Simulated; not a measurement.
**What other settings do to the phonons of (KF)1(LiCl)3 [001] superlattice, started as rocksalt type**

Aim: a phonon run on (KF)1(LiCl)3 [001] superlattice, started as rocksalt type at the usual settings, then tests of other inputs against it.

Main program and level: unnamed code; DFT LDA, scalar-relativistic, plane waves, PAW.

The structure was built from a prototype and need not be the compound's stable phase.

### Step 1. The starting structure

The structure is tetragonal, space group P4/mmm (No. 123). Conventional cell: a = 3.513 Å, b = 3.513 Å, c = 10.789 Å, α = 90.00°, β = 90.00°, γ = 90.00°. Nearest to Cl lie 5 Li at 2.46 to 2.48 Å and 1 K at 2.93 Å. Nearest to Cl lie 6 Li at 2.48 to 2.49 Å. F has 4 K at 2.48 Å nearest. Nearest to K lie 4 F at 2.48 Å and 2 Cl at 2.93 Å. Nearest to Li lie 5 Cl at 2.48 to 2.49 Å. Li has 6 Cl at 2.46 to 2.48 Å nearest. Farther neighbours and most contacts between anions are not listed.

### Step 2. Linear response at the zone centre

The cell comes from relaxations at this level that are not shown. The zone centre is the only wavevector solved here; it holds the modes that light can see, as far as symmetry allows. The response to a homogeneous field gives the Born charges and the dielectric tensor, and its change with displacement the Raman tensors.

Contents of input.yaml:

```yaml
crystal:
  lattice:
    - [2.483729956, 2.483729956, 0.0]
    - [-2.483729956, 2.483729956, 0.0]
    - [0.0, 0.0, 10.7887450165]
  atoms:
    - { symbol: Cl, position: [0.0, 0.0, 0.2718482739] }
    - { symbol: Cl, position: [0.5, 0.5, 0.5] }
    - { symbol: Cl, position: [0.0, 0.0, 0.7281517261] }
    - { symbol: F, position: [0.5, 0.5, 0.0] }
    - { symbol: K, position: [0.0, 0.0, 0.0] }
    - { symbol: Li, position: [0.5, 0.5, 0.2692795895] }
    - { symbol: Li, position: [0.0, 0.0, 0.5] }
    - { symbol: Li, position: [0.5, 0.5, 0.7307204105] }
kpoints:
  mp_grid: { grid: [8, 8, 2] }
hamiltonian:
  xc: lda
scf:
  occupations: { method: fixed }
output:
  eigenvalues: true
phonons:
  method: dfpt
  dielectric: true
  rigid_motions: translations
  raman: true
```

Run with:

```console
> dft run input.yaml --threads 4 --pin off --max-ram 14336MiB --backend cpu --events-out ev --progress --plain --runs-dir out
```

Numbers of over 12 decimals in the logs are rounded to 6 here.

The program printed:

```text
Engine: dft, aarch64-unknown-linux-gnu
Pseudopotentials: kind: paw
Pseudopotential: Cl, paw, valence charge 7, recommended cutoff 420 eV (normal), Cl.paw
Pseudopotential: F, paw, valence charge 7, recommended cutoff 420 eV (normal), F.paw
Pseudopotential: K, paw, valence charge 9, recommended cutoff 420 eV (normal), K.paw
Pseudopotential: Li, paw, valence charge 3, recommended cutoff 420 eV (normal), Li.paw
Functional definition: SPW92
  exchange = slater_x
  correlation = pw_c
Crystal: 8 atoms, lattice volume = 133.110 Å³
Basis set: ecut = 420 eV, 2593 PW (Γ), exchange–correlation on 48×48×150 points (8 copies of the dense FFT grid, shifted against one another)
Bands: 31, of which v1, the nominal top of the filled ones, is band 23 counted from 1 (22 counted from 0)
Symmetry: 16 space group operations
k-points: 42 of 128 (irreducible under 2 space group operations, time reversal used)
Non-local potential: Cl, projectors of the file, l = 0: 2, l = 1: 2, l = 2: 2
Non-local potential: F, projectors of the file, l = 0: 2, l = 1: 2, l = 2: 1
Non-local potential: K, projectors of the file, l = 0: 3, l = 1: 2, l = 2: 2
Non-local potential: Li, projectors of the file, l = 0: 3, l = 1: 2, l = 2: 1
PAW form: soft (Blöchl's): semilocal exchange-correlation on the pseudo side does not see the compensation charge
PAW frozen core: Cl, regenerated for the run's functional, and the local potential with it (the file was generated under x = pbe(κ = 0.804, μ = 0.219515), c = pbe(β = 0.066725))
PAW frozen core: F, regenerated for the run's functional, and the local potential with it (the file was generated under x = pbe(κ = 0.804, μ = 0.219515), c = pbe(β = 0.066725))
PAW frozen core: K, regenerated for the run's functional, and the local potential with it (the file was generated under x = pbe(κ = 0.804, μ = 0.219515), c = pbe(β = 0.066725))
PAW one-centre angular grid: Cl, 110 points (default); XC on 64 Gauss nodes
PAW one-centre angular grid: F, 110 points (default); XC on 64 Gauss nodes
PAW one-centre angular grid: K, 110 points (default); XC on 64 Gauss nodes
PAW one-centre angular grid: Li, 110 points (default); XC on 64 Gauss nodes
Initial density: superposition of atomic densities (neutral atoms: chi_scale 0, normalization atom), corrected by the library's trained network
Initial wavefunctions: pseudopotential atomic-orbital guess
Functional: x = slater, c = lda
SCF iter   1: F=—  HF=-6040.839772 eV  |F-HF|=—  |Δ(HF+E_count)|=         —  Δρ=1.14e-2  dr2=1.35e-1  ethr=1.77e-3  ⟨swp⟩=4.7  Hψ=4711  notcnv=0  defer=210
preconditioner: auto → Resta (q_TF=auto, 2.286 Å⁻¹)  ε∞=3.1  [insulator: Δε(μ)=5.577 eV  Ē_g=13.754 eV  n_scr=26 (ndim 8)  ℏωp=19.8 eV  f_vac=0.016  ε∞_Penn≈3.1]
SCF iter   2: F=—  HF=-6040.796782 eV  |F-HF|=—  |Δ(HF+E_count)|=   4.30e-2  Δρ=5.27e-3  dr2=1.75e-2  ethr=2.93e-4  ⟨swp⟩=2.0  Hψ=2518  notcnv=0  defer=239
SCF iter   3: F=—  HF=-6040.790932 eV  |F-HF|=—  |Δ(HF+E_count)|=   5.85e-3  Δρ=2.04e-3  dr2=4.32e-3  ethr=3.81e-5  ⟨swp⟩=2.0  Hψ=2066  notcnv=0  defer=247
SCF iter   4: F=—  HF=-6040.789590 eV  |F-HF|=—  |Δ(HF+E_count)|=   1.34e-3  Δρ=3.88e-4  dr2=1.58e-4  ethr=9.39e-6  ⟨swp⟩=2.0  Hψ=2238  notcnv=0  defer=250
SCF iter   5: F=—  HF=-6040.789582 eV  |F-HF|=—  |Δ(HF+E_count)|=   8.16e-6  Δρ=5.74e-5  dr2=4.15e-6  ethr=3.43e-7  ⟨swp⟩=2.0  Hψ=2199  notcnv=0  defer=147
SCF iter   6: F=—  HF=-6040.789586 eV  |F-HF|=—  |Δ(HF+E_count)|=   4.00e-6  Δρ=1.56e-5  dr2=4.34e-7  ethr=9.02e-9  ⟨swp⟩=2.2  Hψ=1721  notcnv=0  defer=127
SCF iter   7: F=—  HF=-6040.789586 eV  |F-HF|=—  |Δ(HF+E_count)|=   2.00e-8  Δρ=2.84e-6  dr2=1.78e-8  ethr=9.43e-10  ⟨swp⟩=2.8  Hψ=2160  notcnv=0  defer=127
SCF iter   8: F=—  HF=-6040.789586 eV  |F-HF|=—  |Δ(HF+E_count)|=   3.43e-9  Δρ=7.42e-7  dr2=1.34e-9  ethr=3.88e-11  ⟨swp⟩=2.0  Hψ=1782  notcnv=0  defer=129
SCF iter   9: F=—  HF=-6040.789586 eV  |F-HF|=—  |Δ(HF+E_count)|=  2.47e-10  Δρ=2.62e-7  dr2=1.14e-10  ethr=2.92e-12  ⟨swp⟩=2.1  Hψ=1823  notcnv=0  defer=129
SCF iter  10: F=-6040.789586 eV  HF=-6040.789586 eV  |F-HF|=1.82e-12  |Δ(HF+E_count)|=  1.82e-11  Δρ=4.98e-8  dr2=4.47e-12  ethr=1.00e-12  ⟨swp⟩=13.1  Hψ=7926  notcnv=0
SCF 1 converged in 10 iterations: F = -6040.789586 eV  dr2 = 4.47e-12
  greatest PAW one-centre occupation: 1.000 electrons in one spin orbital (limit 2), on the Li atom at site 6 (counted from 0), in its partial waves of l = 0
DFPT response loops at Γ: preconditioner auto → Resta (q_TF=auto, 2.286 Å⁻¹)  ε∞=3.2 (no band partly filled); β = 1.00, the filter's whole step (`scf.mixing.beta` (0.50) is not read by the response loops at its default; to damp them type it under 1.00, their step now; it binds the ground state too); Broyden in place of MSR1
── the response to a field inside a basis, on 8×8×4 k-points: an SCF that follows is theirs, and a resumed run solves both again ──
Bands: 24, of which v1, the nominal top of the filled ones, is band 23 counted from 1 (22 counted from 0)
k-points: 20 of 256
Initial density: handed on by an earlier stage of this run
Initial wavefunctions: pseudopotential atomic-orbital guess (no wavefunctions were taken with the density)
Eigensolver: Dense (20 Hₖ)
SCF iter   1: F=—  HF=-6040.770401 eV  |F-HF|=—  |Δ(HF+E_count)|=         —  Δρ=3.51e-4  dr2=3.83e-5  ethr=1.00e-1
preconditioner: auto → Resta (q_TF=auto, 2.286 Å⁻¹)  ε∞=3.6  [insulator: Δε(μ)=6.173 eV  Ē_g=12.330 eV  n_scr=26 (ndim 8)  ℏωp=19.8 eV  f_vac=0.009  ε∞_Penn≈3.6]
SCF iter   2: F=—  HF=-6040.770392 eV  |F-HF|=—  |Δ(HF+E_count)|=   8.51e-6  Δρ=1.34e-4  dr2=1.17e-5  ethr=8.33e-8
SCF iter   3: F=—  HF=-6040.770391 eV  |F-HF|=—  |Δ(HF+E_count)|=   1.27e-6  Δρ=7.30e-5  dr2=1.66e-6  ethr=2.54e-8
SCF iter   4: F=—  HF=-6040.770391 eV  |F-HF|=—  |Δ(HF+E_count)|=   1.67e-7  Δρ=3.99e-6  dr2=1.79e-8  ethr=3.62e-9
SCF iter   5: F=—  HF=-6040.770391 eV  |F-HF|=—  |Δ(HF+E_count)|=   1.13e-9  Δρ=1.02e-6  dr2=1.80e-9  ethr=3.90e-11
SCF iter   6: F=—  HF=-6040.770391 eV  |F-HF|=—  |Δ(HF+E_count)|=  3.15e-10  Δρ=1.93e-7  dr2=1.17e-10  ethr=3.90e-12
SCF iter   7: F=-6040.770391 eV  HF=-6040.770391 eV  |F-HF|=4.55e-12  |Δ(HF+E_count)|=  3.18e-11  Δρ=5.95e-8  dr2=6.59e-12  ethr=1.00e-12
SCF 1 converged in 7 iterations: F = -6040.770391 eV  dr2 = 6.59e-12
DFPT response loops at Γ: preconditioner auto → Resta (q_TF=auto, 2.286 Å⁻¹)  ε∞=3.1 (no band partly filled); β = 1.00, the filter's whole step (`scf.mixing.beta` (0.50) is not read by the response loops at its default; to damp them type it under 1.00, their step now; it binds the ground state too); Broyden in place of MSR1
DFPT response loops at Γ: mixed as the last ones told, above
[...]
ASR residual per site (eV/Å²): 2.05e-5 7.95e-6 2.05e-5 4.47e-5 4.10e-5 6.63e-6 1.18e-5 6.63e-6
  Γ frequencies (cm⁻¹): -161.00 0.00 0.00 0.00 50.67 50.67 81.84 81.84 120.85 120.85 154.06 163.29 204.89 231.23 231.23 236.80 236.80 239.46 239.46 240.82 273.13 277.23 277.23 329.10
  ε∞ (high-frequency dielectric tensor):
        2.795713     0.000000     0.000000
        0.000000     2.795713     0.000000
        0.000000     0.000000     2.714574
  softest optical mode at Γ: -161.00 cm⁻¹; the repairs (sum rule, projections) moved no ω² at Γ by more than (1.48 cm⁻¹)²
  Born effective charges Z* (e; rows j = field, columns β = displacement):
    site 0:
        -1.18044    0.00000   -0.00000
        -0.00000   -1.18044    0.00000
         0.00000    0.00000   -0.92081
    site 1:
        -1.15584    0.00000   -0.00000
         0.00000   -1.15584    0.00000
         0.00000    0.00000   -0.99917
    site 2:
        -1.18044    0.00000   -0.00000
        -0.00000   -1.18044    0.00000
         0.00000    0.00000   -0.92081
    site 3:
        -1.24882   -0.00000   -0.00000
        -0.00000   -1.24882    0.00000
         0.00000    0.00000   -1.30547
    site 4:
         1.17574   -0.00000   -0.00000
         0.00000    1.17574    0.00000
         0.00000    0.00000    1.18946
    site 5:
         1.21258   -0.00000   -0.00000
         0.00000    1.21258    0.00000
         0.00000    0.00000    0.98517
    site 6:
         1.16463   -0.00000   -0.00000
         0.00000    1.16463    0.00000
         0.00000    0.00000    0.98647
    site 7:
         1.21258   -0.00000    0.00000
         0.00000    1.21258    0.00000
        -0.00000   -0.00000    0.98517
  Z* charge neutrality: 4.007e-3 e pre-enforcement
  solved inside a basis spanned on kpoints, on 8×8×4 k-points: ε∞ is read to err by 7.4e-3, Z* by 1.0e-2 e (field_mesh: kpoints solves on kpoints); Z* is corrected for what the basis lacks
  Raman tensors (in the event stream and the table raman_tensors.tsv): an entry may err by 2.1e-2 Å², one of the second-order susceptibility by 1.6e-20 pm/V (basis, points and sum rule); their sum over the sites missed zero by 2.220e-16 Å² ahead of its enforcement
  optical modes at Γ without the LO–TO term, one row a degenerate level:
      ω (cm⁻¹)  modes    IR ((D/Å)²/amu)  static Raman (Å⁴/amu)  depolarisation
       -161.00      1             7.5851                 0.0000               —
         50.67      2             0.1198                 0.0000               —
         81.84      2             0.0000                 0.1126           0.750
        120.85      2             0.0125                 0.0000               —
        154.06      1             0.0000                 3.6734           0.316
        163.29      1             1.5062                 0.0000               —
        204.89      1             1.3994                 0.0000               —
        231.23      2            30.1323                 0.0000               —
        236.80      2             0.0000                 0.1352           0.750
        239.46      2             2.1404                 0.0000               —
        240.82      1             0.0113                 0.0000               —
        273.13      1             0.0000                 3.9531           0.028
        277.23      2             6.9502                 0.0000               —
        329.10      1             3.8437                 0.0000               —
  optical modes at Γ + LO–TO along q̂ = [1.0000, 0.0000, 0.0000]:
      ω (cm⁻¹)  modes    IR ((D/Å)²/amu)  static Raman (Å⁴/amu)  depolarisation
       -161.00      1             7.5851                 0.0000               —
         50.67      1             0.0599                 0.0000               —
         51.76      1             0.0063                 0.0000               —
         81.84      2             0.0000                 0.1126           0.750
        120.85      1             0.0062                 0.0000               —
        120.89      1             0.0005                 0.0000               —
        154.06      1             0.0000                 3.6734           0.316
        163.29      1             1.5062                 0.0000               —
        204.89      1             1.3994                 0.0000               —
        231.23      1            15.0661                 0.0000               —
        236.80      2             0.0000                 0.1352           0.750
        238.88      1             0.0020                 0.0000               —
        239.46      1             1.0702                 0.0000               —
        240.82      1             0.0113                 0.0000               —
        268.30      1             0.1559                 0.0000               —
        273.13      1             0.0000                 3.9531           0.028
        277.23      1             3.4751                 0.0000               —
        329.10      1             3.8437                 0.0000               —
        413.85      1            19.5129                 0.0000               —
  optical modes at Γ + LO–TO along q̂ = [0.0000, 1.0000, 0.0000]:
      ω (cm⁻¹)  modes    IR ((D/Å)²/amu)  static Raman (Å⁴/amu)  depolarisation
       -161.00      1             7.5851                 0.0000               —
         50.67      1             0.0599                 0.0000               —
         51.76      1             0.0063                 0.0000               —
         81.84      2             0.0000                 0.1126           0.750
        120.85      1             0.0062                 0.0000               —
        120.89      1             0.0005                 0.0000               —
        154.06      1             0.0000                 3.6734           0.316
        163.29      1             1.5062                 0.0000               —
        204.89      1             1.3994                 0.0000               —
        231.23      1            15.0661                 0.0000               —
        236.80      2             0.0000                 0.1352           0.750
        238.88      1             0.0020                 0.0000               —
        239.46      1             1.0702                 0.0000               —
        240.82      1             0.0113                 0.0000               —
        268.30      1             0.1559                 0.0000               —
        273.13      1             0.0000                 3.9531           0.028
        277.23      1             3.4751                 0.0000               —
        329.10      1             3.8437                 0.0000               —
        413.85      1            19.5129                 0.0000               —
  optical modes at Γ + LO–TO along q̂ = [0.0000, 0.0000, 1.0000]:
      ω (cm⁻¹)  modes    IR ((D/Å)²/amu)  static Raman (Å⁴/amu)  depolarisation
        -12.56      1             1.9606                 0.0000               —
         50.67      2             0.1198                 0.0000               —
         81.84      2             0.0000                 0.1126           0.750
        120.85      2             0.0125                 0.0000               —
        154.06      1             0.0000                 3.6734           0.316
        181.18      1             0.4841                 0.0000               —
        231.23      2            30.1323                 0.0000               —
        235.92      1             2.0703                 0.0000               —
        236.80      2             0.0000                 0.1352           0.750
        239.46      2             2.1404                 0.0000               —
        241.78      1             0.4648                 0.0000               —
        273.13      1             0.0000                 3.9531           0.028
        277.23      2             6.9502                 0.0000               —
        383.30      1             9.3657                 0.0000               —
[key lines of the parts left out:]
SCF converged after 10 iterations
Free energy (F): -6040.789586 eV
Fermi energy:    1.770631 eV
```

Run time: 2.9 min. Hardware: 4 threads of Arm Neoverse V2, shared host; peak memory 1.8 GiB; 11 min of CPU time.

A gap read on the k-mesh alone can miss the band edges.

Numbers from this step:

* gap on the k-mesh: 5.953 eV
* volume per atom: 16.64 Å³
* sum-rule residual before enforcement: 4.47e-5 eV/Å²
* miss of the charge sum rule: 0.004007 e
* estimated error of the dielectric tensor: 0.007422
* estimated error of the Born charges: 0.01021 e
* point group: 4/mmm
* highest optical mode at the zone centre (no LO-TO term): 329.1 cm⁻¹
* lowest optical zone-centre mode: -161 cm⁻¹
* mean high-frequency dielectric constant: 2.769
* largest Born charge (third of the trace): -1.268 e
* top of the zone-centre spectrum with the field: 413.9 cm⁻¹

Without the LO-TO term. Patterns of degenerate modes are one choice out of their space. Modes at Γ, with each element's share of the kinetic energy (negative means imaginary):

| mode | frequency (cm⁻¹) | symmetry | Cl % | F % | K % | Li % |
| --- | --- | --- | --- | --- | --- | --- |
| 1 | -161.0 | A2u | 1 | 62 | 0 | 37 |
| 2 | 0.0 | acoustic | 57 | 10 | 21 | 11 |
| 3 | 0.0 | acoustic | 57 | 10 | 21 | 11 |
| 4 | 0.0 | acoustic | 57 | 10 | 21 | 11 |
| 5 | 50.7 | Eu | 29 | 20 | 48 | 3 |
| 6 | 50.7 | Eu | 29 | 20 | 48 | 3 |
| 7 | 81.8 | Eg | 87 | 0 | 0 | 13 |
| 8 | 81.8 | Eg | 87 | 0 | 0 | 13 |
| 9 | 120.8 | Eu | 84 | 0 | 0 | 16 |
| 10 | 120.8 | Eu | 84 | 0 | 0 | 16 |
| 11 | 154.1 | A1g | 74 | 0 | 0 | 26 |
| 12 | 163.3 | A2u | 54 | 0 | 45 | 1 |
| 13 | 204.9 | A2u | 51 | 12 | 6 | 31 |
| 14 | 231.2 | Eu | 15 | 0 | 0 | 85 |
| 15 | 231.2 | Eu | 15 | 0 | 0 | 85 |
| 16 | 236.8 | Eg | 13 | 0 | 0 | 87 |
| 17 | 236.8 | Eg | 13 | 0 | 0 | 87 |
| 18 | 239.5 | Eu | 16 | 0 | 0 | 84 |
| 19 | 239.5 | Eu | 16 | 0 | 0 | 84 |
| 20 | 240.8 | A2u | 28 | 11 | 26 | 35 |
| 21 | 273.1 | A1g | 26 | 0 | 0 | 74 |
| 22 | 277.2 | Eu | 0 | 70 | 29 | 1 |
| 23 | 277.2 | Eu | 0 | 70 | 29 | 1 |
| 24 | 329.1 | A2u | 9 | 4 | 2 | 85 |

Displacements in mode 1 (-161.0 cm⁻¹), the largest set to 1:
```
Cl1  0.00  0.00 -0.03
Cl2  0.00  0.00 -0.08
Cl3  0.00  0.00 -0.03
F4   0.00  0.00  1.00
K5   0.00  0.00  0.00
Li6  0.00  0.00 -0.89
Li7  0.00  0.00 -0.25
Li8  0.00  0.00 -0.89
```

Displacements in mode 9 (120.8 cm⁻¹), the largest set to 1:
```
Cl1  0.40 -0.54  0.00
Cl2 -0.72  0.98  0.00
Cl3  0.40 -0.54  0.00
F4  -0.03  0.04  0.00
K5  -0.06  0.08  0.00
Li6  0.37 -0.51  0.00
Li7 -0.73  1.00  0.00
Li8  0.37 -0.51  0.00
```

Before it was imposed, the acoustic sum rule was missed by 4.5e-5 eV/Å² and the charge sum rule by 0.0040 e. Small misses are needed for a sound result but don't prove that mesh and cutoff are converged. The lowest optical mode is imaginary, 161.0i cm⁻¹, so the energy falls along it.

### Step 3. Test: a path without a q mesh

The change under test: a path without a q mesh. Against the base run the input also has no field response, no Raman tensors and a cap on SCF iterations.

input.yaml: that of step 2 with these lines changed.

```diff
@@ -20,2 +20,3 @@
   occupations: { method: fixed }
+  max_iter: 50
 output:
@@ -24,4 +25,2 @@
   method: dfpt
-  dielectric: true
-  rigid_motions: translations
-  raman: true
+  qpath: { path: [[0, 0, 0], [0.5, 0, 0]], npoints: 10 }
```

The program printed:

```text
Error: invalid value for `phonons.qpath`: set with method: dfpt but no qmesh — the dispersion is interpolated from the force constants that qmesh's solves give; without qmesh the run has at most the zone centre's force constants, and it interpolates nothing from them; set qmesh ([4, 4, 4], say), the mesh of wave vectors that is solved, alongside qpath
```

Wall time 0.03 s (4 threads); peak memory 0.029 GiB.

The program refused the input before any cycle.

The program's message: “Error: invalid value for `phonons.qpath`: set with method: dfpt but no qmesh — the dispersion is interpolated from the force constants that qmesh's solves give; without qmesh the run has at most the z …”

The fault put into the input: a path without a q mesh.

[end of part 1 of 2]

[Logs are printed without paths, hosts, clocks, repeated set-up lines and the standing remarks that a program may print on its own settings, such as how far it seeks lower states.]

[Hosts, paths, dates, database ids (printed as entryN), source tags and the programs' standing remarks are cut or masked in the printed files.]
